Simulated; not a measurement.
# Gap series from Li(100) / 3.5 Å vacuum / Li(100)

Wanted: the decay constant and apparent barrier from a series of gaps about Li(100) / 3.5 Å vacuum / Li(100).

Method: plane-wave DFT, PBE, PAW files; density and current solved under bias between two reservoirs (Landauer), atoms on ideal sites.

### Step 1. Set-up

The cell holds 28 atoms: 28 Li. Cell: a = 3.510 Å, b = 3.510 Å, c = 63.130 Å, α = 90.0°, β = 90.0°, γ = 90.0°. It derives from Li. Regions: left lead, 14 atoms (14 Li); right lead, 14 atoms (14 Li). Vacuum lies along c.

### Step 2. Gap of 3.5 Å

The density is solved on a 6×6 mesh with one point along the slab's normal, since vacuum closes the cell; the transmission takes a finer 12×12 mesh, because tunnelling weighs small parts of the zone. The current is taken at 300 K, and the energy step of 0.036 eV resolves that Fermi function; the density is filled with the wider smearing of 0.1 eV, which the coarser mesh needs. The outer part of each lead acts as a reservoir.

 

The input, input.yaml:

```yaml
crystal:
  lattice:
    - [3.51, 0.0, 0.0]
    - [0.0, 3.51, 0.0]
    - [0.0, 0.0, 63.13]
  atoms:
    - { symbol: Li, position: [0.0, 0.0, 0.1108823064] }
    - { symbol: Li, position: [0.5, 0.5, 0.1386820846] }
    - { symbol: Li, position: [0.0, 0.0, 0.1664818628] }
    - { symbol: Li, position: [0.5, 0.5, 0.1942816411] }
    - { symbol: Li, position: [0.0, 0.0, 0.2220814193] }
    - { symbol: Li, position: [0.5, 0.5, 0.2498811975] }
    - { symbol: Li, position: [0.0, 0.0, 0.2776809758] }
    - { symbol: Li, position: [0.5, 0.5, 0.305480754] }
    - { symbol: Li, position: [0.0, 0.0, 0.3332805322] }
    - { symbol: Li, position: [0.5, 0.5, 0.3610803105] }
    - { symbol: Li, position: [0.0, 0.0, 0.3888800887] }
    - { symbol: Li, position: [0.5, 0.5, 0.4166798669] }
    - { symbol: Li, position: [0.0, 0.0, 0.4444796452] }
    - { symbol: Li, position: [0.5, 0.5, 0.4722794234] }
    - { symbol: Li, position: [0.5, 0.5, 0.5277205766] }
    - { symbol: Li, position: [0.0, 0.0, 0.5555203548] }
    - { symbol: Li, position: [0.5, 0.5, 0.5833201331] }
    - { symbol: Li, position: [0.0, 0.0, 0.6111199113] }
    - { symbol: Li, position: [0.5, 0.5, 0.6389196895] }
    - { symbol: Li, position: [0.0, 0.0, 0.6667194678] }
    - { symbol: Li, position: [0.5, 0.5, 0.694519246] }
    - { symbol: Li, position: [0.0, 0.0, 0.7223190242] }
    - { symbol: Li, position: [0.5, 0.5, 0.7501188025] }
    - { symbol: Li, position: [0.0, 0.0, 0.7779185807] }
    - { symbol: Li, position: [0.5, 0.5, 0.8057183589] }
    - { symbol: Li, position: [0.0, 0.0, 0.8335181372] }
    - { symbol: Li, position: [0.5, 0.5, 0.8613179154] }
    - { symbol: Li, position: [0.0, 0.0, 0.8891176936] }
kpoints:
  mp_grid: { grid: [6, 6, 1] }
hamiltonian:
  xc: pbe
scf:
  occupations: { method: fermi_dirac, width: 0.1 }
  max_iter: 80
output:
  current_voltage:
    leads: [[6, 8], [20, 22]]
    bias: [0.25, 0.5, 1.0]
    kmesh: [12, 12]
    de: 0.036
    electrode_ends: [13, 14]
  write_potential: true
  write_density: true
  volumetric_format: npy
  elf: true
```

Command:

```sh
dft run input.yaml --threads 8 --pin off --max-ram 14336MiB --backend cpu --events-out ev --progress --plain --runs-dir out
```

Numbers of over 12 decimals in the logs are rounded to 6 here.

Log:

```text
Engine: dft, aarch64-unknown-linux-gnu
Pseudopotentials: kind: paw
Pseudopotential: Li, paw, valence charge 3, recommended cutoff 420 eV (normal), Li.paw
Functional definition: PBE
  parameter kappa = 0.804
  parameter beta = 0.066725
  exchange = pbe_x(kappa = kappa, mu = beta*pi^2/3)
  correlation = pbe_c(beta = beta)
Crystal: 28 atoms, lattice volume = 777.768 Å³
Basis set: ecut = 420 eV, 15175 PW (Γ)
Bands: 70, of which v1, the nominal top of the filled ones, is band 42 counted from 1 (41 counted from 0)
Symmetry: 16 space group operations
Space group: P4/mmm (ITA 123), of the structure as read, at distance tolerance 9.2e-5 Å
k-points: 10 of 36
Non-local potential: Li, projectors of the file, l = 0: 3, l = 1: 2, l = 2: 1
PAW form: soft (Blöchl's): semilocal exchange-correlation on the pseudo side does not see the compensation charge
PAW one-centre angular grid: Li, 110 points (default); XC on 64 Gauss nodes
Initial density: superposition of atomic densities (neutral atoms: chi_scale 0, normalization atom), corrected by the library's trained network
Initial wavefunctions: pseudopotential atomic-orbital guess
Functional: x = pbe(κ = 0.804, μ = 0.219515), c = pbe(β = 0.066725)
SCF iter   1: F=—  HF=-5730.291637 eV  |F-HF|=—  |Δ(HF+E_count)|=         —  Δρ=7.38e-4  dr2=8.22e-1  ethr=1.77e-3  ⟨swp⟩=14.2  Hψ=4858  notcnv=0  defer=45
preconditioner: auto → LDOS  [metal: Δε(μ)=0.044 eV  Ē_g=3.661 eV  σ=0.100 eV  W_gap=0.11  n_scr=80 (ndim 8)  ℏωp=7.0 eV  f_vac=0.164  D(μ)=13.96/eV (n_scr^D=56)  β→1.0]
SCF iter   2: F=—  HF=-5730.284088 eV  |F-HF|=—  |Δ(HF+E_count)|=   7.55e-3  Δρ=1.97e-4  dr2=1.57e-3  ethr=9.79e-4  ⟨swp⟩=1.6  Hψ=828  notcnv=0  defer=53
SCF iter   3: F=—  HF=-5730.284319 eV  |F-HF|=—  |Δ(HF+E_count)|=   2.30e-4  Δρ=4.98e-5  dr2=1.12e-4  ethr=1.87e-6  ⟨swp⟩=2.1  Hψ=721  notcnv=0  defer=53
SCF iter   4: F=—  HF=-5730.284327 eV  |F-HF|=—  |Δ(HF+E_count)|=   8.26e-6  Δρ=1.40e-5  dr2=4.78e-6  ethr=1.33e-7  ⟨swp⟩=2.0  Hψ=741  notcnv=0  defer=53
SCF iter   5: F=—  HF=-5730.284387 eV  |F-HF|=—  |Δ(HF+E_count)|=   6.03e-5  Δρ=2.67e-6  dr2=2.12e-7  ethr=5.69e-9  ⟨swp⟩=2.1  Hψ=792  notcnv=0  defer=53
SCF iter   6: F=-5730.284387 eV  HF=-5730.284387 eV  |F-HF|=2.87e-9  |Δ(HF+E_count)|=   5.16e-8  Δρ=5.16e-7  dr2=7.03e-9  ethr=1.19e-10  ⟨swp⟩=34.9  Hψ=4047  notcnv=0
SCF 1 converged in 6 iterations: F = -5730.284387 eV  dr2 = 7.03e-9
  greatest PAW one-centre occupation: 1.000 electrons in one spin orbital (limit 2), on the Li atom at site 27 (counted from 0), in its partial waves of l = 0
bias +0 V, iteration  1: dr2 9.51e-4 eV, mean Fermi level 0.0052 eV
bias +0 V, iteration  2: dr2 1.71e-5 eV, mean Fermi level 0.0066 eV
bias +0 V, iteration  3: dr2 1.52e-6 eV, mean Fermi level 0.0068 eV
bias +0 V, iteration  4: dr2 7.69e-8 eV, mean Fermi level 0.0070 eV
bias +0.25 V, iteration  1: dr2 2.20e1 eV, mean Fermi level 0.0076 eV
bias +0.25 V, iteration  2: dr2 8.86e-3 eV, mean Fermi level 0.0044 eV
bias +0.25 V, iteration  3: dr2 5.27e-4 eV, mean Fermi level 0.0062 eV
bias +0.25 V, iteration  4: dr2 3.21e-6 eV, mean Fermi level 0.0061 eV
bias +0.25 V, iteration  5: dr2 2.04e-7 eV, mean Fermi level 0.0061 eV
bias +0.25 V, iteration  6: dr2 1.24e-8 eV, mean Fermi level 0.0061 eV
bias +0.5 V, iteration  1: dr2 8.93e-3 eV, mean Fermi level 0.0047 eV
bias +0.5 V, iteration  2: dr2 1.44e-4 eV, mean Fermi level 0.0048 eV
bias +0.5 V, iteration  3: dr2 1.98e-5 eV, mean Fermi level 0.0048 eV
bias +0.5 V, iteration  4: dr2 6.21e-7 eV, mean Fermi level 0.0048 eV
bias +0.5 V, iteration  5: dr2 1.37e-8 eV, mean Fermi level 0.0048 eV
bias +1 V, iteration  1: dr2 1.01e-1 eV, mean Fermi level -0.0004 eV
bias +1 V, iteration  2: dr2 1.01e-2 eV, mean Fermi level -0.0014 eV
bias +1 V, iteration  3: dr2 1.73e-3 eV, mean Fermi level -0.0018 eV
bias +1 V, iteration  4: dr2 1.27e-5 eV, mean Fermi level -0.0020 eV
bias +1 V, iteration  5: dr2 2.25e-6 eV, mean Fermi level -0.0020 eV
bias +1 V, iteration  6: dr2 9.70e-8 eV, mean Fermi level -0.0020 eV
transmission: 82 of 784 steps passed
transmission: 166 of 784 steps passed
[...]
transmission: 784 of 784 steps passed
WARN: The output density's exchange-correlation potential varies sharply where the density is thin. Do not read a vacuum level from v_tot or v_xc, or from such a field of the output density. On a cell that repeats whose density bears no net charge and no dipole along the vacuum's axis use v_es (v_loc + v_h of the components); under efield.dipole_correction with no amplitude use v_es + v_field, which holds any externa [...]
SCF converged after 6 iterations
Free energy (F): -5730.284387 eV
Harris-Foulkes:  -5730.284387 eV  (|F-HF|=2.87e-9)
Internal energy: -5729.828943 eV  (E = F + TS)
E sigma→0 (E₀):  -5730.056665 eV
Entropy (-TS):   -0.455445 eV (-16.266 meV/atom)
Fermi energy:    0.006265 eV
--- Per-component energies (eV) ---
  E_band       = -2649.654777
  E_kinetic    = 584.930926
  E_local      = -21825.127824  (includes V_loc(G=0)·N_el)
  E_nonlocal   = -931.872136
  E_hartree    = 10116.335913
  E_xc         = -277.068173
  E_vxc        = -356.504469  (∫ρ·V_xc dr)
  E_paw        = -587.978208  (= ΣΔE_a)
  E_vpaw       = -353.752416  (= ΣTr[D̂ρ^β])
  E_aug_tail   = 0.000318  (compensation charges beyond the density's cutoff)
  E_ewald      = 7190.950241
  E_smearing   = -0.455445  (= −TS)
  E_closure    = 0.000000  (closes the sum)
  Σ components = -5730.284387   (vs F -5730.284387, Δ=0.00e0)
--- Band table (eV; the first three rows and the last of 10) ---
  k-point 0: bands = [... 38 lower, -2.0749, -1.9337, -1.5821, -1.3774, -1.0328, -0.7557, -0.4245, -0.0777, ... 24 higher]
  k-point 1: bands = [... 38 lower, -1.8178, -1.6826, -1.3272, -1.1310, -0.7826, -0.5160, -0.1824, 0.1517, ... 24 higher]
  k-point 2: bands = [... 38 lower, -1.0652, -0.9505, -0.6014, -0.4388, -0.1100, 0.1012, 0.3807, 0.6119, ... 24 higher]
  k-point 9: bands = [... 38 lower, 0.7666, 0.7666, 1.0974, 1.0974, 1.1389, 1.1389, 1.5506, 1.5506, ... 24 higher]
--- Current–voltage curve ---
  leads      : [6, 8] from 7.00 to 29.81 and [20, 22] from 33.32 to 56.13 Å, reservoirs outside 21.52 and 41.61
  electrodes : end at 29.81 and 33.32 Å
  density    : 121 bands, filled at a thermal energy of 1.000e-1 eV; current at 300 K
  bias (V)   current (A)   every other point   every other energy   edges, levels   drop (V)   electrons moved   misfit (meV)   iterations
        +0      0.0000e0            0.0000e0             0.0000e0        0.0000e0     +0.000            0.00e0           18.4   4
     +0.25     1.2992e-5           1.3086e-5            1.2985e-5       8.1501e-9     +0.153           3.00e-3           19.0   6
      +0.5     2.5537e-5           2.5531e-5            2.5530e-5       7.8161e-9     +0.311           5.58e-3           21.9   5
        +1     4.5924e-5           4.6409e-5            4.5919e-5       2.5630e-8     +0.654           9.16e-3           63.7   6
  At 0 V the conductance is 5.2358e-5 S, 4.2498e14 S/m².
```

Elapsed: 4.2 min, on 8 threads of Arm Neoverse V1, shared host; peak memory 4.8 GiB.

The column dr2 measures how far the density is from self-consistency, as an energy; F and HF (Harris–Foulkes) agree once it is small.

Numbers from this step:

| Property | Result |
| --- | --- |
| free energy | -5730.2844 eV |
| energy at zero smearing | -5730.0567 eV |
| Fermi energy | 0.006265 eV |
| conductance at 0 V | 4.25e14 S/m² |
| conductance at 0 V per cell | 0.6757 G₀ |
| current at 0.25 V | 1.30e-5 A |
| voltage drop at 0.25 V | 0.1527 V |
| current at 0.5 V | 2.55e-5 A |
| voltage drop at 0.5 V | 0.3115 V |
| current at 1 V | 4.59e-5 A |
| voltage drop at 1 V | 0.6545 V |
| cell area | 12.32 Å² |
| I/V at the lowest positive bias, per cell | 0.6707 G₀ |

Cell area 12.320 Å². Table of current through one cell, I by bias:

```tsv
bias (V)	current through one cell, I (μA)
0.000	0
0.250	13.0
0.500	25.5
1.000	45.9
```

Curves for up to five of the biases; the window between the two Fermi levels is ±V/2. The transmission per spin, zone mean by energy, zero at the mean Fermi level; read off at these points:

```tsv
energy (eV)	0 V	0.25 V	0.5 V	1 V
-0.792	-	-	-	0.400
-0.684	-	-	-	0.427
-0.576	-	-	-	0.458
-0.468	-	-	0.468	0.445
-0.324	-	0.561	0.557	0.531
-0.216	0.573	0.556	0.593	0.573
-0.180	0.608	0.611	0.602	0.538
-0.108	0.642	0.634	0.625	0.620
0.000	0.669	0.684	0.672	0.633
0.036	0.694	0.694	0.689	0.643
0.108	0.726	0.721	0.718	0.617
0.180	0.746	0.747	0.727	0.627
0.216	0.719	0.744	0.727	0.663
0.324	-	0.730	0.733	0.612
0.468	-	-	0.686	0.640
0.576	-	-	-	0.617
0.684	-	-	-	0.629
0.792	-	-	-	0.594
```

Open channels of the leads at 0 V, zone mean against energy, zero at the Fermi level:

```tsv
energy (eV)	channels left	channels right
-0.288	1.03	1.03
-0.252	1.03	1.03
-0.216	1.03	1.03
-0.180	1.12	1.12
-0.144	1.12	1.12
-0.108	1.17	1.17
-0.072	1.17	1.17
-0.036	1.17	1.17
0.000	1.23	1.23
0.036	1.23	1.23
0.072	1.17	1.17
0.108	1.23	1.23
0.144	1.28	1.28
0.180	1.28	1.28
0.216	1.23	1.23
0.252	1.34	1.34
0.288	1.34	1.34
```

The Hartree potential energy less that at 0 V, planar mean by z:

```tsv
z (Å)	0.25 V (eV)	0.5 V (eV)	1 V (eV)
2	0.0488	0.0974	0.195
4	0.0951	0.191	0.382
6	0.125	0.250	0.498
8	0.123	0.246	0.489
10	0.119	0.238	0.476
12	0.114	0.228	0.457
14	0.100	0.203	0.409
16	0.0887	0.179	0.368
18	0.0829	0.168	0.342
20	0.0748	0.154	0.321
22	0.0715	0.145	0.298
24	0.0873	0.174	0.342
26	0.0766	0.156	0.319
28	0.0821	0.164	0.329
30	0.0624	0.124	0.250
32	-0.0169	-0.0261	-0.0178
34	-0.0767	-0.145	-0.235
36	-0.0727	-0.143	-0.282
38	-0.0885	-0.174	-0.327
40	-0.0755	-0.156	-0.356
42	-0.0820	-0.167	-0.344
44	-0.0701	-0.146	-0.324
46	-0.0926	-0.187	-0.381
48	-0.0925	-0.191	-0.411
50	-0.108	-0.219	-0.445
52	-0.117	-0.235	-0.479
54	-0.122	-0.247	-0.499
56	-0.126	-0.253	-0.511
58	-0.115	-0.232	-0.467
60	-0.0729	-0.148	-0.300
62	-0.0258	-0.0535	-0.108
```

Valence density in the ca plane at fractional y = 0.000, with atoms of Li within 0.2 Å of it. It is the smooth field of the valence electrons, not physical close to the nuclei.

Values in e/Å³, 5 rows by 16 columns, each cell a mean:
```
1.4 0.3 0.0 0.2 1.5 0.0 0.0 1.4 0.3 0.1 0.2 1.5 0.0 0.0 0.0 0.0
0.1 0.0 0.1 0.1 0.1 0.0 0.0 0.1 0.0 0.1 0.1 0.0 0.0 0.0 0.0 0.0
0.1 0.1 0.0 0.1 0.1 0.0 0.0 0.1 0.1 0.1 0.1 0.0 0.0 0.0 0.0 0.0
0.1 0.1 0.1 0.1 0.1 0.0 0.0 0.1 0.1 0.1 0.1 0.1 0.0 0.0 0.0 0.0
2.8 0.5 0.0 0.4 2.8 0.1 0.0 2.7 0.6 0.1 0.4 2.9 0.0 0.0 0.0 0.0
```
Columns run along c (16.0 Å, from fractional 0.71 to 0.97 of the cell), rows up along a (3.5 Å). Atoms in or near the plane, at fractional coordinates: Li at (0.72, 0.00), Li at (0.78, 0.00), Li at (0.83, 0.00), Li at (0.89, 0.00).

ELF in the ca plane at fractional y = 0.000, with atoms of Li within 0.2 Å of it. It is the smooth field of the valence electrons, not physical close to the nuclei.

Ten even steps from '0' (0.01 × 1e-1) to '9' (9.86 × 1e-1), each cell a mean:
```
28930465304971156510695025650289400110000000
00002566410100356530010146663001001211000000
31135666642123566654212456666421234321000000
65566666666566666666656666667777665421000000
66666666666666666666666666667777765421000000
54456666654445666665444566667654554321000000
10013566530001466642000256665100012211000000
04510466301530256520352035651045100110000000
39940365206992146511897025640399600110000000
```
Columns run along c (16.0 Å, from fractional 0.71 to 0.97 of the cell), rows up along a (3.5 Å). Atoms in or near the plane, at fractional coordinates: Li at (0.72, 0.00), Li at (0.78, 0.00), Li at (0.83, 0.00), Li at (0.89, 0.00).

Electrostatic potential energy in the ca plane at fractional y = 0.000, with atoms of Li within 0.2 Å of it. With pseudopotentials it is smooth inside the atoms' cores, unlike the true potential.

Ten even steps from '0' (-28 eV) to '9' (3 eV), each cell a mean:
```
40048999973015899986102799998400378999999999
86578999987568999998657899999755789999999999
98899999999899999999989999999988899999999999
99999999999999999999999999999999999999999999
99999999999999999999999999999999999999999999
99999999999999999999999999999999999999999999
88889999998888999998888999999887899999999999
62268999985237899997324899998622589999999999
30027999971005899985001699998300278999999999
```
Columns run along c (16.0 Å, from fractional 0.71 to 0.97 of the cell; values clipped at the 3rd and 97th percentile), rows up along a (3.5 Å). Atoms in or near the plane, at fractional coordinates: Li at (0.72, 0.00), Li at (0.78, 0.00), Li at (0.83, 0.00), Li at (0.89, 0.00).

I/V at 0.25 V is 0.6707 G0 per cell.

By hand: at 1 V the transmission averages 0.593 per spin between −V/2 and V/2, so I ≈ G0 T V = 7.748×10⁻⁵ S × 0.593 × 1 V = 4.6e-5 A, against 4.6e-5 A from the program's sum.

### Step 3. The sweep at 4.5 Å, gap width 4.5 A, plane to plane

The electrodes are moved to 4.5 Å; the physical settings stay.

c

The cell differs from the one that the last finished run ended in (c 63.130 → 64.130 Å).

The input, input.yaml:

```yaml
crystal:
  lattice:
    - [3.51, 0.0, 0.0]
    - [0.0, 3.51, 0.0]
    - [0.0, 0.0, 64.13]
  atoms:
    - { symbol: Li, position: [0.0, 0.0, 0.1091532824] }
    - { symbol: Li, position: [0.5, 0.5, 0.1365195696] }
    - { symbol: Li, position: [0.0, 0.0, 0.1638858569] }
    - { symbol: Li, position: [0.5, 0.5, 0.1912521441] }
    - { symbol: Li, position: [0.0, 0.0, 0.2186184313] }
    - { symbol: Li, position: [0.5, 0.5, 0.2459847185] }
    - { symbol: Li, position: [0.0, 0.0, 0.2733510058] }
    - { symbol: Li, position: [0.5, 0.5, 0.300717293] }
    - { symbol: Li, position: [0.0, 0.0, 0.3280835802] }
    - { symbol: Li, position: [0.5, 0.5, 0.3554498675] }
    - { symbol: Li, position: [0.0, 0.0, 0.3828161547] }
    - { symbol: Li, position: [0.5, 0.5, 0.4101824419] }
    - { symbol: Li, position: [0.0, 0.0, 0.4375487291] }
    - { symbol: Li, position: [0.5, 0.5, 0.4649150164] }
    - { symbol: Li, position: [0.5, 0.5, 0.5350849836] }
    - { symbol: Li, position: [0.0, 0.0, 0.5624512709] }
    - { symbol: Li, position: [0.5, 0.5, 0.5898175581] }
    - { symbol: Li, position: [0.0, 0.0, 0.6171838453] }
    - { symbol: Li, position: [0.5, 0.5, 0.6445501325] }
    - { symbol: Li, position: [0.0, 0.0, 0.6719164198] }
    - { symbol: Li, position: [0.5, 0.5, 0.699282707] }
    - { symbol: Li, position: [0.0, 0.0, 0.7266489942] }
    - { symbol: Li, position: [0.5, 0.5, 0.7540152815] }
    - { symbol: Li, position: [0.0, 0.0, 0.7813815687] }
    - { symbol: Li, position: [0.5, 0.5, 0.8087478559] }
    - { symbol: Li, position: [0.0, 0.0, 0.8361141431] }
    - { symbol: Li, position: [0.5, 0.5, 0.8634804304] }
    - { symbol: Li, position: [0.0, 0.0, 0.8908467176] }
kpoints:
  mp_grid: { grid: [6, 6, 1] }
hamiltonian:
  xc: pbe
scf:
  occupations: { method: fermi_dirac, width: 0.1 }
  max_iter: 80
output:
  current_voltage:
    leads: [[6, 8], [20, 22]]
    bias: [0.25, 0.5, 1.0]
    kmesh: [12, 12]
    de: 0.036
    electrode_ends: [13, 14]
  write_potential: true
  write_density: true
  volumetric_format: npy
```

Log:

```text
[...]
Crystal: 28 atoms, lattice volume = 790.088 Å³
Basis set: ecut = 420 eV, 15419 PW (Γ)
Bands: 70, of which v1, the nominal top of the filled ones, is band 42 counted from 1 (41 counted from 0)
Symmetry: 16 space group operations
[...]
k-points: 10 of 36
[...]
--- Current–voltage curve ---
[...]
electrodes : end at 29.82 and 34.31 Å
  density    : 124 bands, filled at a thermal energy of 1.000e-1 eV; current at 300 K
[...]
+0.25     7.1480e-6           7.1797e-6            7.1481e-6      3.2023e-10     +0.202           4.70e-3           20.8   6
[...]
+1     2.6623e-5           2.6894e-5            2.6630e-5      9.0707e-10     +0.811           1.78e-2           29.5   5
  At 0 V the conductance is 2.8611e-5 S, 2.3223e14 S/m².
[key lines of the parts left out:]
SCF converged after 6 iterations
Free energy (F): -5730.148760 eV
Fermi energy:    -0.033432 eV
```

The job ended after 4.3 min (8 threads; peak memory 4.6 GiB).

This step gave:

* free energy: -5730.1488 eV
* energy at zero smearing: -5729.9195 eV
* Fermi energy: -0.03343 eV
* conductance at 0 V: 2.32e14 S/m²
* conductance at 0 V per cell: 0.3693 G₀
* current at 0.25 V: 7.15e-6 A
* voltage drop at 0.25 V: 0.2019 V
* current at 0.5 V: 1.42e-5 A
* voltage drop at 0.5 V: 0.4033 V
* current at 1 V: 2.66e-5 A
* voltage drop at 1 V: 0.8107 V
* I/V at the lowest positive bias, per cell: 0.3690 G₀

Cell area 12.320 Å². The current through one cell, I by bias:

```tsv
bias (V)	current through one cell, I (μA)
0.000	0
0.250	7.15
0.500	14.2
1.000	26.6
```

I/V at 0.25 V is 0.3690 G0 per cell, against 0.6707 at 3.5 Å.

(Continued in part 2 of 2.)

[Logs are printed without paths, hosts, clocks, repeated set-up lines and the standing remarks that a program may print on its own settings, such as how far it seeks lower states.]

[Hosts, paths, dates, database ids (printed as entryN), source tags and the programs' standing remarks are cut or masked in the printed files.]
